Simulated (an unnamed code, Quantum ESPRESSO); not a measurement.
# Ni: work function by face, part 5 of 7

Which face of Ni holds its electrons most tightly, and does packing explain the order?

Quantum ESPRESSO 7.5; plane-wave DFT, PBE, GBRV ultrasoft pseudopotentials; geometry and cross-check by the unnamed code with PAW datasets.

So far. Step 7 (Geometry from the unnamed code of (100)): The relaxation lowers the energy by 4 meV an atom. Held were the atoms numbered 3; the forces quoted are those on the free ones. Step 11 (Electrostatic potential of (100)): On (100) the work function under PBEsol lies +0.11 eV from PBE's.

### 12. Geometry from the unnamed code of (110)

Level of this step: plane-wave DFT, PBE, unnamed-code PAW (unnamed code).

System of this step: Ni(110), 7 layers. The cell holds 7 atoms: 7 Ni. Its edges and angles: a = 3.520 Å, b = 2.489 Å, c = 23.467 Å, α = 90.0°, β = 90.0°, γ = 90.0°. It derives from Ni. Vacuum lies along c.

Input file input.yaml:

```yaml
crystal:
  lattice:
    - [3.52, 0.0, 0.0]
    - [0.0, 2.4890158698, 0.0]
    - [0.0, 0.0, 23.4670476093]
  atoms:
    - { symbol: Ni, position: [0.0, 0.0, 0.3409035569], spin: 0.7 }
    - { symbol: Ni, position: [0.5, 0.5, 0.3939357046], spin: 0.7 }
    - { symbol: Ni, position: [0.0, 0.0, 0.4469678523], spin: 0.7 }
    - { symbol: Ni, position: [0.5, 0.5, 0.5], spin: 0.7 }
    - { symbol: Ni, position: [0.0, 0.0, 0.5530321477], spin: 0.7 }
    - { symbol: Ni, position: [0.5, 0.5, 0.6060642954], spin: 0.7 }
    - { symbol: Ni, position: [0.0, 0.0, 0.6590964431], spin: 0.7 }
magnetization:
  spin_polarized: true
kpoints:
  mp_grid: { grid: [8, 12, 1] }
hamiltonian:
  xc: pbe
scf:
  occupations: { method: fermi_dirac, width: 0.1 }
  convergence: { dr2_threshold: 1.0e-08 }
efield:
  axis: 3
  dipole_correction: true
  ramp_position: 0.97
  ramp_width: 0.04
relax:
  f_tol: 0.01
  constraints: [{ sites: [2, 3, 4] }]
output:
  write_potential: true
  write_density: true
  volumetric_format: npy
```

Command:

```sh
$ dft run input.yaml --threads 8 --pin off --max-ram 16384MiB --backend cpu --events-out ev --progress --plain --runs-dir out
```

Numbers of over 12 decimals in the logs are rounded to 6 here.

Output:

```text
[...]
Crystal: 7 atoms, lattice volume = 205.603 Å³
Basis set: ecut = 420 eV, 4005 PW (Γ), exchange–correlation on 48×36×320 points (8 copies of the dense FFT grid, shifted against one another)
Bands: 79, of which v1, the nominal top of the filled ones, is band 63 counted from 1 (62 counted from 0)
Symmetry: 4 space group operations
k-points: 35 of 96
[...]
Starting moments: Σ|m| = 4.9 μB on 7 of 7 sites
[...]
SCF iter   1: F=—  HF=-40869.123288 eV  |F-HF|=—  |Δ(HF+E_count)|=         —  Δρ=2.85e-2 (↑1.62e-2 ↓2.85e-2)  dr2=7.45e0  dr2_m=4.88e-1  M=5.256 μB ∫|m|=5.496 μB  β_m=1.00  ethr=3.10e-3  p=-0.000 e·Å  D=-5.81e-6 V/Å  ΔV_dip=0.00 eV  dr2_dipole=4.07e-8  V_vac-E_F(+/−)=7.17/7.17 eV  ⟨swp⟩=9.6  Hψ=26564  notcnv=0  defer=126
[...]
SCF iter  17: F=-40875.652821 eV  HF=-40875.652821 eV  |F-HF|=5.24e-10  |Δ(HF+E_count)|=  5.97e-10  Δρ=3.43e-7 (↑1.29e-7 ↓3.43e-7)  dr2=8.55e-10  dr2_m=4.95e-11  M=4.838 μB ∫|m|=5.471 μB  ethr=4.39e-12  p=-0.000 e·Å  D=-1.67e-6 V/Å  ΔV_dip=0.00 eV  dr2_dipole=1.01e-11  V_vac-E_F(+/−)=4.54/4.54 eV  ⟨swp⟩=6.5  Hψ=34922  notcnv=0
SCF 1 converged in 17 iterations: F = -40875.652821 eV  dr2 = 8.55e-10
[...]
relax step   1: F+E_penalty+E_count = -40875.65282133 eV  Δ(F+E_penalty+E_count) = +0.000e0 eV  max|allowed force component| = 6.030e-1 eV/Å  Δτ_max = 0.0000 Å  (17 SCF iters, accepted)
[...]
SCF iter  13: F=-40875.697072 eV  HF=-40875.697072 eV  |F-HF|=4.78e-9  |Δ(HF+E_count)|=  9.60e-10  Δρ=1.15e-6 (↑1.63e-7 ↓1.15e-6)  dr2=5.37e-9  dr2_m=5.88e-10  M=4.815 μB ∫|m|=5.445 μB  ethr=4.23e-12  p=-0.000 e·Å  D=-1.39e-6 V/Å  ΔV_dip=0.00 eV  dr2_dipole=2.45e-10  V_vac-E_F(+/−)=4.54/4.54 eV  ⟨swp⟩=6.7  Hψ=34766  notcnv=0
SCF 2 converged in 13 iterations: F = -40875.697072 eV  dr2 = 5.37e-9
relax step   2: F+E_penalty+E_count = -40875.69707155 eV  Δ(F+E_penalty+E_count) = -4.425e-2 eV  max|allowed force component| = 3.828e-1 eV/Å  Δτ_max = 0.0372 Å  (13 SCF iters, accepted)
SCF iter   1: F=—  HF=-40875.731469 eV  |F-HF|=—  |Δ(HF+E_count)|=         —  Δρ=4.51e-3 (↑3.09e-3 ↓4.51e-3)  dr2=6.14e-2  dr2_m=1.32e-2  M=4.803 μB ∫|m|=5.431 μB  β_m=1.00  ethr=6.32e-4  p=0.000 e·Å  D=6.07e-6 V/Å  ΔV_dip=-0.00 eV  dr2_dipole=9.98e-9  V_vac-E_F(+/−)=4.52/4.52 eV  ⟨swp⟩=4.8  Hψ=13364  notcnv=0  defer=308
[...]
SCF iter  12: F=-40875.727303 eV  HF=-40875.727303 eV  |F-HF|=7.28e-10  |Δ(HF+E_count)|=   1.08e-8  Δρ=1.82e-6 (↑3.59e-7 ↓1.82e-6)  dr2=7.05e-9  dr2_m=1.34e-9  M=4.779 μB ∫|m|=5.405 μB  ethr=7.02e-12  p=-0.000 e·Å  D=-1.63e-7 V/Å  ΔV_dip=0.00 eV  dr2_dipole=2.83e-10  V_vac-E_F(+/−)=4.55/4.55 eV  ⟨swp⟩=6.8  Hψ=35741  notcnv=0
SCF 3 converged in 12 iterations: F = -40875.727303 eV  dr2 = 7.05e-9
[...]
relax step   3: F+E_penalty+E_count = -40875.72730297 eV  Δ(F+E_penalty+E_count) = -3.023e-2 eV  max|allowed force component| = 3.036e-2 eV/Å  Δτ_max = 0.0540 Å  (12 SCF iters, accepted)
SCF iter   1: F=—  HF=-40875.727481 eV  |F-HF|=—  |Δ(HF+E_count)|=         —  Δρ=4.46e-4 (↑3.73e-4 ↓4.46e-4)  dr2=1.03e-3  dr2_m=1.57e-4  M=4.781 μB ∫|m|=5.407 μB  β_m=1.00  ethr=6.86e-6  p=-0.000 e·Å  D=-1.56e-6 V/Å  ΔV_dip=0.00 eV  dr2_dipole=8.67e-10  V_vac-E_F(+/−)=4.56/4.56 eV  ⟨swp⟩=2.8  Hψ=10638  notcnv=0  defer=314
[...]
SCF iter  11: F=-40875.727506 eV  HF=-40875.727506 eV  |F-HF|=1.84e-9  |Δ(HF+E_count)|=   1.27e-9  Δρ=1.01e-6 (↑4.27e-7 ↓1.01e-6)  dr2=3.39e-9  dr2_m=5.38e-10  M=4.784 μB ∫|m|=5.411 μB  ethr=2.78e-12  p=-0.000 e·Å  D=-4.87e-7 V/Å  ΔV_dip=0.00 eV  dr2_dipole=1.52e-11  V_vac-E_F(+/−)=4.55/4.55 eV  ⟨swp⟩=6.4  Hψ=34464  notcnv=0
SCF 4 converged in 11 iterations: F = -40875.727506 eV  dr2 = 3.39e-9
relax step   4: F+E_penalty+E_count = -40875.72750604 eV  Δ(F+E_penalty+E_count) = -2.031e-4 eV  max|allowed force component| = 1.420e-3 eV/Å  Δτ_max = 0.0062 Å  (11 SCF iters, accepted)
[...]
the search or the solves at the SCF's close seem to have found levels that the self-consistency loop had missed (the run counts 2). By its estimate they hold under 1e-12 electrons; where the run keeps them, the occupations were computed again with them
[...]
SCF converged after 11 iterations
Magnetization: 4.7839 μB (65.3919 up, 60.6081 down)
Absolute magnetization: 5.4159 μB (∫|ρ↑−ρ↓|, with the PAW one-centre terms)
[...]
Per-site moments (μB) at R_I (Å): [(0.788155, 0.991679), (0.703118, 1.001375), (0.687810, 0.991679), (0.669532, 1.026719), (0.687809, 0.991679), (0.703115, 1.001375), (0.788152, 0.991679)]
Free energy (F): -40875.727506 eV
[...]
Internal energy: -40875.306701 eV  (E = F + TS)
E sigma→0 (E₀):  -40875.517104 eV
Entropy (-TS):   -0.420805 eV (-60.115 meV/atom)
Fermi energy:    3.917388 eV
Dipole field:    D = 0.000005 V/Å  (p = 0.000005 e·Å, saw-weighted, corrected)
Work function:   Φ+ = 4.5535 eV   Φ− = 4.5536 eV
[...]
--- Forces (eV/Å), atoms counted from 1 ---
  atom   1  Ni    -0.00000000    -0.00000000     0.00141997
  atom   2  Ni    -0.00000000    -0.00000000     0.00129142
  atom   3  Ni    -0.00000000     0.00000000     0.09141756
  atom   4  Ni     0.00000000     0.00000000    -0.00000712
  atom   5  Ni     0.00000000     0.00000000    -0.09142739
  atom   6  Ni     0.00000000     0.00000000    -0.00129278
  atom   7  Ni     0.00000000    -0.00000000    -0.00140295
  max |Σ_I F_I| component: 1.29e-6 eV/Å
--- Band table (eV; the first three rows and the last of 70) ---
  k-point 0 ↑: bands = [... 59 lower, 2.9339, 3.0590, 3.0724, 3.1619, 3.2933, 3.3192, 3.4309, 3.5999, ... 12 higher]
  k-point 1 ↑: bands = [... 59 lower, 2.9115, 3.0393, 3.1011, 3.1366, 3.2273, 3.2907, 3.4040, 3.6840, ... 12 higher]
  k-point 2 ↑: bands = [... 59 lower, 2.8696, 2.9998, 3.0414, 3.0882, 3.1913, 3.3479, 3.4374, 3.9340, ... 12 higher]
  k-point 34 ↓: bands = [... 59 lower, 4.1393, 4.1754, 4.1755, 4.3371, 4.5973, 4.8769, 6.5294, 6.8332, ... 12 higher]
--- Relaxed structure (4 steps of the walk, 4 accepted, 0 SCFs on fresh bases) ---
  F+E_penalty+E_count = -40875.72750604 eV   max|allowed force component| = 1.420e-3 eV/Å
  atoms:
    - { symbol: Ni, position: [-1.3395998929607341e-18, 0, 0.344523] }
    - { symbol: Ni, position: [0.500000, 0.5, 0.392103] }
    - { symbol: Ni, position: [0.0, 0.0, 0.446968] }
    - { symbol: Ni, position: [0.500000, 0.5, 0.5] }
    - { symbol: Ni, position: [0.0, 0.0, 0.5530321477] }
    - { symbol: Ni, position: [0.500000, 0.5, 0.607897] }
    - { symbol: Ni, position: [1.339606694720397e-18, 0, 0.655477] }
```

Wall time 73 s (8 threads of Arm Neoverse V2, shared host); peak memory 1.4 GiB; 9.5 min of CPU time.

The steps of the relaxation:

| step | energy less that of the first step (eV) | largest force component (eV/Å) |
| --- | --- | --- |
| 1 | 0.0000 | 0.6030 |
| 2 | -0.0443 | 0.3828 |
| 3 | -0.0745 | 0.0304 |
| 4 | -0.0747 | 0.0014 |

The atoms that moved most (Å):

| atom | dx | dy | dz | length |
| --- | --- | --- | --- | --- |
| Ni7 | 0.000 | 0.000 | -0.085 | 0.085 |
| Ni1 | 0.000 | 0.000 | 0.085 | 0.085 |
| Ni6 | 0.000 | 0.000 | 0.043 | 0.043 |
| Ni2 | 0.000 | 0.000 | -0.043 | 0.043 |

The relaxation lowers the energy by 11 meV an atom. Held were the atoms numbered 3, 4 and 5; the forces quoted are those on the free ones.

Numbers from this step:

- free energy: -40875.7275 eV
- energy at zero smearing: -40875.5171 eV
- smearing term TS: 0.4208 eV
- Fermi energy: 3.917 eV
- magnetization: 4.784 μB
- absolute magnetization: 5.416 μB
- site moments: 0.7882, 0.7031, 0.6878, 0.6695, 0.6878, 0.7031, 0.7882 μB
- symmetry operations: 4
- work function of the upper face: 4.553 eV
- work function of the lower face: 4.554 eV
- dipole along the normal: 5.33e-6 e·Å

[end of part 5 of 7]

[Logs are printed without paths, hosts, clocks, repeated set-up lines and the standing remarks that a program may print on its own settings, such as how far it seeks lower states.]

[Hosts, paths, dates, database ids (printed as entryN), source tags and the programs' standing remarks are cut or masked in the printed files.]

[Maps of the electrostatic potential energy from the unnamed code leave out the sawtooth potential of an applied field or a dipole correction, so their vacuum need not be flat; planar profiles and work functions include it.]
